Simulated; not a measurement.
Computed results, one entry a study.

```json
{"subject": "Is TiNiB in the AlB2 type a stable metal?", "lattice_ang": [[3.5697, -0.0, 0.0], [-1.7849, 3.0915, 0.0], [0.0, 0.0, 2.877]], "atoms": [["Ti", 1.0, 1.0, 0.0], ["B", 0.3333, 0.6667, 0.5], ["Ni", 0.6667, 0.3333, 0.5]], "method": "DFT PBEsol, scalar-relativistic, plane waves, PAW; PAW set soft_1", "program": "unnamed code", "settings_of_one_run": "cutoff 420 eV, 9×9×8 k-mesh, Methfessel-Paxton occupations, smearing width 0.2 eV, 3×3×2 q-mesh, PAW set soft 1", "cost": "7 runs, 6.6 min in all on 4 threads of Arm Neoverse V2, shared host (the runs of this entry)", "notes": "The structure was built from a prototype and need not be the compound’s stable phase. This run has no spin polarisation, although Ni can carry a moment. The program’s warnings: vibrations at or below zero. The structure is a hand-built model. The structure was built by hand as an ordered model, and its stability against other phases was not tested.", "results": {"phonon_run_of_the_rows_without_a_label_of_their_own": "PBEsol, q 3×3×2, k 9×9×8", "softest_mode_on_the_q_mesh": "-398 cm⁻¹ at q = (0, 0, 0.5)", "highest_frequency_solved_or_plainly_interpolated": "589 cm⁻¹"}}
```

[Logs are printed without paths, hosts, clocks, repeated set-up lines and the standing remarks that a program may print on its own settings, such as how far it seeks lower states.]

[Hosts, paths, dates, database ids (printed as entryN), source tags and the programs' standing remarks are cut or masked in the printed files.]
